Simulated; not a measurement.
Records of electronic-structure calculations.

```json
{"subject": "LaBeSi, from a guessed structure to a relaxed one", "lattice_ang": [[4.1081, 0.0, 0.0], [0.0, 4.1081, 0.0], [0.0, 0.0, 6.7372]], "atoms": [["La", 0.5, 0.0, 0.6788], ["La", 0.0, 0.5, 0.3212], ["Si", 0.5, 1.0, 0.1856], ["Si", 1.0, 0.5, 0.8144], ["Be", 0.5, 0.5, 0.0], ["Be", 1.0, 0.0, 0.0]], "method": "DFT, PBEsol, plane-wave PAW, files of the set soft_1, scalar-relativistic, no spin, cell and ions relaxed at zero pressure; PAW set soft_1 (and 1 further level or step)", "program": "unnamed code", "settings_of_one_run": "cutoff 420 eV, 7×7×4 k-mesh, Fermi-Dirac occupations, smearing width 0.05 eV, PAW set soft 1", "cost": "2 runs, 21 s in all on 4 threads of Arm Neoverse V1, shared host (the runs of this entry)", "notes": "Bands cross the Fermi level, so it is a metal or semimetal at this level. Spin-orbit coupling is left out, which can matter for elements this heavy.", "results": {"space_group_relaxed": "P4/nmm", "conventional_cell": "a = 4.108, b = 4.108, c = 6.737 Å; α = 90.0°, β = 90.0°, γ = 90.0°", "volume_per_atom": "18.95 Å³ (guess 19.69)"}}
```

[Logs are printed without paths, hosts, clocks, repeated set-up lines and the standing remarks that a program may print on its own settings, such as how far it seeks lower states.]

[Hosts, paths, dates, database ids (printed as entryN), source tags and the programs' standing remarks are cut or masked in the printed files.]
